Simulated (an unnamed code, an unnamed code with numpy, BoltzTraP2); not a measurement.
# Strain and the band edges of KNaBr2 (invented, alpha-NaFeO2 type)

What does a small strain do to the gap and valleys of KNaBr2 (invented, alpha-NaFeO2 type)? The cell was relaxed beforehand at this level; its volume lies 3.9 % under that of the starting entry.

Calculated with the unnamed code; DFT PBEsol, scalar-relativistic, plane waves, PAW.

Report form: the programs' logs are mostly left out.

**1. Set-up**

It takes space group R-3m (No. 166, trigonal). Conventional cell: a = 4.397 Å, b = 4.397 Å, c = 21.731 Å, α = 90.00°, β = 90.00°, γ = 120.00°. Na has 6 Br at 3.02 Å nearest. Nearest to K lie 6 Br at 3.23 Å. Nearest to Br lie 3 Na at 3.02 Å and 3 K at 3.23 Å. Farther neighbours and most contacts between anions are not listed.

**2. Tight relaxation**

The runs that follow take small differences, which need a base closer to rest than an ordinary relaxation gives.

The input, input.yaml:

```yaml
crystal:
  lattice:
    - [2.1984480269, 1.2692747256, 7.2436820215]
    - [-2.1984480269, 1.2692747256, 7.2436820215]
    - [0.0, -2.5385489548, 7.2436821085]
  atoms:
    - { symbol: Na, position: [1.0, 0.0, 0.0] }
    - { symbol: K, position: [0.5, 0.5, 0.5] }
    - { symbol: Br, position: [0.2584765113, 0.2584765113, 0.2584765113] }
    - { symbol: Br, position: [0.7415234887, 0.7415234887, 0.7415234887] }
kpoints:
  mp_grid: { grid: [6, 6, 6] }
hamiltonian:
  xc: pbesol
scf:
  occupations: { method: fixed }
output:
  forces: true
  stress: true
  eigenvalues: true
relax:
  adjacent_minimum: "off"
  f_tol: 0.001
  max_steps: 60
  cell: { stress_tol: 0.01 }
```

Started as:

```bash
> dft run input.yaml --threads 2 --pin off --max-ram 5120MiB --backend cpu --events-out ev --progress --plain --runs-dir out
```

Wall time 10 s (2 threads of Arm Neoverse V2, shared host); peak memory 0.4 GiB.

The steps of the relaxation:

| step | energy less that of the first step (eV) | largest force component (eV/Å) | pressure (GPa) | volume (Å³) |
| --- | --- | --- | --- | --- |
| 1 | 0.0000 | 0.0007 | 0.01 | 121.28 |
| 2 | 0.0000 | 0.0003 | 0.00 | 121.30 |
| 3 | 0.0000 | 0.0002 | 0.00 | 121.32 |
| 4* | 0.0000 | 0.0002 | 0.00 | 121.32 |

Relaxation steps marked * repeat the geometry before them on a plane-wave basis chosen anew for their cell, so energy and pressure can jump there.

Forces are held to the 12 operations that the run works with; a distortion that breaks them can't arise in this run.

| conventional cell, symmetrised | before | after | change |
| --- | --- | --- | --- |
| a (Å) | 4.397 | 4.394 | -0.1 % |
| b (Å) | 4.397 | 4.394 | -0.1 % |
| c (Å) | 21.731 | 21.764 | +0.2 % |
| volume (Å³/atom) | 30.32 | 30.33 | +0.0 % |

Final coordinates:

```cif
data_structure
_symmetry_space_group_name_H-M 'P 1'
_symmetry_Int_Tables_number 1
_cell_length_a 7.6855
_cell_length_b 7.6855
_cell_length_c 7.6855
_cell_angle_alpha 33.223
_cell_angle_beta 33.223
_cell_angle_gamma 33.223
_cell_volume 121.32
loop_
_atom_site_label
_atom_site_type_symbol
_atom_site_fract_x
_atom_site_fract_y
_atom_site_fract_z
_atom_site_occupancy
Na1 Na 0.00000 0.00000 0.00000 1
K2 K 0.50000 0.50000 0.50000 1
Br3 Br 0.25848 0.25848 0.25848 1
Br4 Br 0.74152 0.74152 0.74152 1
```

This step gave:

* free energy: -8471.4066 eV
* pressure: -0.001435 GPa
* energy per atom: -2117.8517 eV
* volume per atom: 30.33 Å³
* VBM k: 0, 0, 0
* CBM k: 0, 0, 0
* gap on the ground-state mesh: 4.150 eV
* direct gap on the ground-state mesh: 4.150 eV

**3. Effective masses**

Central differences along 13 directions give the curvature at each extremum. Two step lengths are used, which the caption names.

The input, input.yaml:

```yaml
crystal:
  lattice:
    - [2.1971482034, 1.2685242724, 7.254622888]
    - [-2.1971482034, 1.2685242724, 7.254622888]
    - [0.0, -2.5370480476, 7.2546229749]
  atoms:
    - { symbol: Na, position: [1.0, 0.0, 0.0] }
    - { symbol: K, position: [0.5, 0.5, 0.5] }
    - { symbol: Br, position: [0.2584764941, 0.2584764941, 0.2584764941] }
    - { symbol: Br, position: [0.7415235059, 0.7415235059, 0.7415235059] }
kpoints:
  mp_grid: { grid: [6, 6, 6] }
hamiltonian:
  xc: pbesol
scf:
  occupations: { method: gaussian, width: 0.01 }
  n_extra_bands: 10
output:
  eigenvalues: true
  eigenstates:
    kpoints:
      - [0.0, 0.0, 0.0]
      - [0.002797496, -0.002797496, 0.0]
      - [0.001615135, 0.001615135, -0.00323027]
      - [0.009236873, 0.009236873, 0.009236873]
      - [0.003120201, -0.000836055, -0.002284146]
      - [0.000836055, -0.003120201, 0.002284146]
      - [0.008509584, 0.004553327, 0.006531455]
      - [-0.004553327, -0.008509584, -0.006531455]
      [... 98 more points cut here ...]
checkpoint:
  read: start.run
  write: ck
  compress: false
  write_wavefunctions: false
  write_every: 100000
```

The job ended after 8.5 s (2 threads; peak memory 0.41 GiB).

This step gave:

- free energy: -8471.4067 eV
- gap: 4.150 eV
- least direct gap at the extrema: 4.150 eV

Principal masses from central differences at 0.008 and 0.03 1/Å; none where several bands meet, where no mass tensor could be fitted or where the gap at the point is too small for a parabola; none for the valence maximum, since another band lies close below it and the curvature changes within a few kT or between the two step lengths. Band extrema:

| band | point | k1 | k2 | k3 | valleys in the zone | degeneracy | E - E_VBM (eV) | direct gap there (eV) | m1 (m_e) | m2 (m_e) | m3 (m_e) | DOS mass of one valley (m_e) | conductivity mass (m_e) | non-parabolicity (1/eV) |
| --- | --- | --- | --- | --- | --- | --- | --- | --- | --- | --- | --- | --- | --- | --- |
| conduction | Γ | 0 | 0 | 0 | 1 | 1 | 4.15 | 4.15 | 0.336 | 0.337 | 0.339 | 0.337 | 0.337 | - |
| valence | Γ | 0 | 0 | 0 | 1 | 1 | 0 | 4.15 | - | - | - | - | - | - |

The refined gap is 4.150 eV, within a few meV of the value on the ground-state mesh.

**4. Strained cell: uniform, +0.5 %**

Uniform scaling of the cell gives the volume potentials and the stiffness against it.

The cell differs from the one that the last finished run ended in (a 7.685 → 7.724 Å, b 7.685 → 7.724 Å, c 7.685 → 7.724 Å).

The input, input.yaml:

```yaml
crystal:
  lattice:
    - [2.2081339444, 1.2748668938, 7.2908960024]
    - [-2.2081339444, 1.2748668938, 7.2908960024]
    - [0.0, -2.5497332878, 7.2908960898]
  atoms:
    - { symbol: Na, position: [1.0, 0.0, 0.0] }
    - { symbol: K, position: [0.5, 0.5, 0.5] }
    - { symbol: Br, position: [0.2584764941, 0.2584764941, 0.2584764941] }
    - { symbol: Br, position: [0.7415235059, 0.7415235059, 0.7415235059] }
kpoints:
  mp_grid: { grid: [6, 6, 6] }
hamiltonian:
  xc: pbesol
scf:
  occupations: { method: gaussian, width: 0.01 }
  n_extra_bands: 7
output:
  forces: true
  stress: true
  eigenvalues: true
  eigenstates: { kpoints: [[0.0, 0.0, 0.0], [0.0, 0.0, 0.0]] }
  write_potential: true
  volumetric_format: npy
relax:
  adjacent_minimum: "off"
  f_tol: 0.002
  max_steps: 30
```

Elapsed: 6.1 s, on 2 threads; peak memory 0.4 GiB.

Hardly anything moved in the relaxation; the energy changed by under 0.2 meV an atom.

From the run's Fermi level; bands 1 to 16 are filled. Levels at the listed points:

| k1 | k2 | k3 | band 14 (eV) | band 15 (eV) | band 16 (eV) | band 17 (eV) | band 18 (eV) | band 19 (eV) |
| --- | --- | --- | --- | --- | --- | --- | --- | --- |
| 0 | 0 | 0 | -2.071 | -2.071 | -2.056 | 2.056 | 4.135 | 5.368 |
| 0 | 0 | 0 | -2.071 | -2.071 | -2.056 | 2.056 | 4.135 | 5.368 |

The pressure is -0.26 GPa.

**5. Strained cell: uniform, -0.5 %**

The same strain reversed: the difference of the two runs gives the linear term.

The cell differs from the one that the last finished run ended in (a 7.724 → 7.647 Å, b 7.724 → 7.647 Å, c 7.724 → 7.647 Å).

input.yaml, as its differences from that of step 4:

```diff
@@ -2,5 +2,5 @@
   lattice:
-    - [2.2081339444, 1.2748668938, 7.2908960024]
-    - [-2.2081339444, 1.2748668938, 7.2908960024]
-    - [0.0, -2.5497332878, 7.2908960898]
+    - [2.1861624623, 1.262181651, 7.2183497735]
+    - [-2.1861624623, 1.262181651, 7.2183497735]
+    - [0.0, -2.5243628073, 7.21834986]
   atoms:
```

The job ended after 5.7 s (2 threads; peak memory 0.4 GiB; 11 s of CPU time).

Hardly anything moved in the relaxation; the energy changed by under 0.2 meV an atom.

From the run's Fermi level; bands 1 to 16 are filled. Levels at the listed points:

| k1 | k2 | k3 | band 14 (eV) | band 15 (eV) | band 16 (eV) | band 17 (eV) | band 18 (eV) | band 19 (eV) |
| --- | --- | --- | --- | --- | --- | --- | --- | --- |
| 0 | 0 | 0 | -2.112 | -2.112 | -2.094 | 2.094 | 4.135 | 5.349 |
| 0 | 0 | 0 | -2.112 | -2.112 | -2.094 | 2.094 | 4.135 | 5.349 |

The pressure is 0.28 GPa.

**6. Strained cell: along x, +0.5 %**

A stretch along x gives the potentials and stresses for that axis.

The cell differs from the one that the last finished run ended in (a 7.647 → 7.689 Å, b 7.647 → 7.689 Å, c 7.647 → 7.685 Å).

input.yaml, as its differences from that of step 5:

```diff
@@ -2,5 +2,5 @@
   lattice:
-    - [2.1861624623, 1.262181651, 7.2183497735]
-    - [-2.1861624623, 1.262181651, 7.2183497735]
-    - [0.0, -2.5243628073, 7.21834986]
+    - [2.2081339444, 1.2685242724, 7.254622888]
+    - [-2.2081339444, 1.2685242724, 7.254622888]
+    - [0.0, -2.5370480476, 7.2546229749]
   atoms:
```

The job ended after 12 s (2 threads; peak memory 0.46 GiB).

No atom moved by 0.005 Å in the relaxation.

From the run's Fermi level; bands 1 to 16 are filled. Levels at the listed points:

| k1 | k2 | k3 | band 14 (eV) | band 15 (eV) | band 16 (eV) | band 17 (eV) | band 18 (eV) | band 19 (eV) |
| --- | --- | --- | --- | --- | --- | --- | --- | --- |
| 0 | 0 | 0 | -2.095 | -2.086 | -2.066 | 2.066 | 4.13 | 5.373 |
| 0 | 0 | 0 | -2.095 | -2.086 | -2.066 | 2.066 | 4.13 | 5.373 |

**7. Strained cell: along x, -0.5 %**

The opposite sign, so that central differences cancel the even orders.

The cell differs from the one that the last finished run ended in (γ 33.4 → 33.1°; other edges change by under 0.2 %).

input.yaml, as its differences from that of step 6:

```diff
@@ -2,4 +2,4 @@
   lattice:
-    - [2.2081339444, 1.2685242724, 7.254622888]
-    - [-2.2081339444, 1.2685242724, 7.254622888]
+    - [2.1861624623, 1.2685242724, 7.254622888]
+    - [-2.1861624623, 1.2685242724, 7.254622888]
     - [0.0, -2.5370480476, 7.2546229749]
```

The job ended after 12 s (2 threads; peak memory 0.46 GiB; 23 s of CPU time).

Hardly anything moved in the relaxation; the energy changed by under 0.2 meV an atom.

From the run's Fermi level; bands 1 to 16 are filled. Levels at the listed points:

| k1 | k2 | k3 | band 14 (eV) | band 15 (eV) | band 16 (eV) | band 17 (eV) | band 18 (eV) | band 19 (eV) |
| --- | --- | --- | --- | --- | --- | --- | --- | --- |
| 0 | 0 | 0 | -2.099 | -2.089 | -2.083 | 2.083 | 4.14 | 5.346 |
| 0 | 0 | 0 | -2.099 | -2.089 | -2.083 | 2.083 | 4.14 | 5.346 |

**8. Strained cell: along z, +0.5 %**

A stretch along z gives the potentials and stresses for that axis.

The cell differs from the one that the last finished run ended in (a 7.682 → 7.720 Å, b 7.682 → 7.720 Å, c 7.685 → 7.720 Å).

input.yaml, as its differences from that of step 7:

```diff
@@ -2,5 +2,5 @@
   lattice:
-    - [2.1861624623, 1.2685242724, 7.254622888]
-    - [-2.1861624623, 1.2685242724, 7.254622888]
-    - [0.0, -2.5370480476, 7.2546229749]
+    - [2.1971482034, 1.2685242724, 7.2908960024]
+    - [-2.1971482034, 1.2685242724, 7.2908960024]
+    - [0.0, -2.5370480476, 7.2908960898]
   atoms:
```

Elapsed: 6.1 s, on 2 threads; peak memory 0.4 GiB.

From the run's Fermi level; bands 1 to 16 are filled. Levels at the listed points:

| k1 | k2 | k3 | band 14 (eV) | band 15 (eV) | band 16 (eV) | band 17 (eV) | band 18 (eV) | band 19 (eV) |
| --- | --- | --- | --- | --- | --- | --- | --- | --- |
| 0 | 0 | 0 | -2.074 | -2.074 | -2.073 | 2.073 | 4.146 | 5.342 |
| 0 | 0 | 0 | -2.074 | -2.074 | -2.073 | 2.073 | 4.146 | 5.342 |

**9. Strained cell: along z, -0.5 %**

The cell differs from the one that the last finished run ended in (a 7.720 → 7.651 Å, b 7.720 → 7.651 Å, c 7.720 → 7.651 Å, α 33.1 → 33.4°, β 33.1 → 33.4°, γ 33.1 → 33.4°).

input.yaml, as its differences from that of step 8:

```diff
@@ -2,5 +2,5 @@
   lattice:
-    - [2.1971482034, 1.2685242724, 7.2908960024]
-    - [-2.1971482034, 1.2685242724, 7.2908960024]
-    - [0.0, -2.5370480476, 7.2908960898]
+    - [2.1971482034, 1.2685242724, 7.2183497735]
+    - [-2.1971482034, 1.2685242724, 7.2183497735]
+    - [0.0, -2.5370480476, 7.21834986]
   atoms:
```

Run time: 6.1 s. Hardware: 2 threads; peak memory 0.39 GiB; 12 s of CPU time.

From the run's Fermi level; bands 1 to 16 are filled. Levels at the listed points:

| k1 | k2 | k3 | band 14 (eV) | band 15 (eV) | band 16 (eV) | band 17 (eV) | band 18 (eV) | band 19 (eV) |
| --- | --- | --- | --- | --- | --- | --- | --- | --- |
| 0 | 0 | 0 | -2.108 | -2.108 | -2.076 | 2.076 | 4.125 | 5.377 |
| 0 | 0 | 0 | -2.108 | -2.108 | -2.076 | 2.076 | 4.125 | 5.377 |

**10. Deformation potentials**

Levels of different cells share no zero. Differences between bands need none; single edges are taken against a deep semicore band.

This step: DFT PBEsol, scalar-relativistic, plane waves, PAW (unnamed code with numpy post-processing).

This step gave:

| Property | Result |
| --- | --- |
| modulus for uniform scaling (Voigt) | 18.2 GPa |
| conduction volume potential | -0.608 eV, from the deepest semicore band |
| valence volume potential | 1.893 eV, from the deepest semicore band |
| longitudinal constants | 29.3, 29.3, 28.9 GPa, along x, y and z of the run's Cartesian frame, ions relaxed |
| bulk modulus | 18.1 GPa |
| volume deformation potential of the gap | -2.502 eV, dE_gap/dlnV |

Central differences at +-0.005; hydro per unit volume strain; mean over a degenerate set; potential at the nuclei: smooth potential under a Gaussian of 0.2 Å, mean over atoms; neither reference gives absolute potentials; axial rows are left out, since a level close to the edge can cross it under strain. Deformation, by row:

| strain | band | point | kx (Å⁻¹) | ky (Å⁻¹) | kz (Å⁻¹) | dE/d(strain), from the electrostatic potential at the nuclei (eV) | the same from the deepest semicore band (eV) | lowest branch less the mean (eV) | highest branch less the mean (eV) |
| --- | --- | --- | --- | --- | --- | --- | --- | --- | --- |
| hydro | conduction | Γ | 0 | 0 | 0 | - | -0.608 | - | - |
| hydro | valence | Γ | 0 | 0 | 0 | - | 1.893 | - | - |

One per cent more volume, by uniform scaling, moves the gap of 4.15 eV by -25 meV.

**11. Results**

| Item | Value |
| --- | --- |
| modulus for uniform scaling (Voigt) | 18.2 GPa |
| conduction volume potential | -0.608 eV, from the deepest semicore band |
| valence volume potential | 1.893 eV, from the deepest semicore band |
| longitudinal constants | 29.3, 29.3, 28.9 GPa, along x, y and z of the run's Cartesian frame, ions relaxed |
| bulk modulus | 18.1 GPa |
| volume deformation potential of the gap | -2.502 eV, dE_gap/dlnV |

**Reading.** The gap changes by -2.50 eV per unit of uniform volume strain; no pressure coefficient is given, since the simple scheme used here fails for monoclinic and triclinic cells, for very soft cells and where levels near the edge can cross. Uniform shrinking of the cell opens the gap. Differences between bands need no reference. Shifts of a single edge depend on the reference, and the one used here is not absolute. Spin–orbit coupling is left out, which can shift and split bands of the heavier elements. The structure was built on a prototype and is not known to exist; its stability against other structures was not tested.

[Launcher and loader lines and one remark on files are left out of these logs.]

[Logs are printed without paths, hosts, clocks, repeated set-up lines and the standing remarks that a program may print on its own settings, such as how far it seeks lower states.]

[Hosts, paths, dates, database ids (printed as entryN), source tags and the programs' standing remarks are cut or masked in the printed files.]
